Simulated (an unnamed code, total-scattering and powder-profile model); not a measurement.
# A powder scan of Sn2B3Rh

Simulated profile: kinematic lines, pseudo-Voigt shape with a Gaussian part from the instrument and a Lorentzian part 0.9λ/(D cos θ) + 4ε tan θ from the sample; no absorption or asymmetry.

Set-up: Cu Kα1 X-rays, λ = 1.5406 Å; 5° to 80° in steps of 0.013°; instrument width H² = U tan²θ + V tan θ + W with U = 0.00965, V = -0.00637, W = 0.00305 deg²; strongest peak 3000 counts, Poisson noise, background 2 % of it at low angle. The phase is pure Sn2B3Rh. A made-up structure: cell and coordinates come from a PBEsol relaxation of a made-up starting structure. Peaks picked from the smoothed scan:

| 2θ (°) | height | FWHM (°) |
| --- | --- | --- |
| 20.953 | 3.3 | 0.046 |
| 26.302 | 3.2 | 0.054 |
| 27.398 | 43.1 | 0.048 |
| 32.969 | 100.0 | 0.050 |
| 39.392 | 2.1 | 0.059 |
| 41.677 | 6.4 | 0.050 |
| 42.653 | 2.1 | 0.060 |
| 43.381 | 85.6 | 0.050 |
| 50.601 | 6.8 | 0.052 |
| 54.135 | 1.8 | 0.053 |
| 54.950 | 1.0 | 0.051 |
| 56.543 | 4.2 | 0.049 |
| 58.875 | 16.2 | 0.053 |
| 61.721 | 1.8 | 0.066 |
| 64.859 | 2.6 | 0.054 |
| 66.126 | 19.1 | 0.058 |
| 67.027 | 10.1 | 0.059 |
| 69.154 | 10.4 | 0.057 |
| 71.781 | 3.6 | 0.068 |
| 75.894 | 9.2 | 0.068 |

Picked widths are read at half the prominence, so those of peaks with close neighbours or at the end of the range are artefacts.

**Task.** Index the well-separated peaks and refine the cell.

On hexagonal axes (1/d² = 4(h² + hk + k²)/(3a²) + l²/c²) the peaks free of neighbours at other d are 20.953° = 101, 26.302° = 012, 27.398° = 003, 32.969° = 110, 39.392° = 021, 41.677° = 104, 42.653° = 202, 43.381° = 113, 50.601° = 015, 56.543° = 006, 58.875° = 300, 61.721° = 205, 64.859° = 214, 66.126° = 303, 67.027° = 116, 69.154° = 220, 71.781° = 125, 75.894° = 223. Least squares on the picked positions gives a = 5.4294 Å, c = 9.7579 Å, r.m.s. 0.0014° in 2θ. The other picked peaks are weak, overlap or lie at the end of the range, and are left out of the fit.

The simulation used a = 5.4293 Å, c = 9.7580 Å in R-3m, with an ideal sample; 24 lines above 0.2 % of the strongest lie in the range and 20 maxima were picked. The fitted edges miss the true ones by up to 0.0001 Å.

All indices obey -h+k+l=3n, so the lattice is rhombohedrally centred (R). The space group sets no further condition on zones or rows. Absences alone leave R3, R-3, R32, R3m and R-3m; intensities must choose among them.

Cost of the run (unnamed code, cell relaxation, PBEsol, Sn2B3Rh, 6 atoms, k-mesh 7×7×7, cutoff 420 eV): 18 s of wall time on 4 threads of Arm Neoverse V2, shared host.

[A formula made up here can match a known compound.]
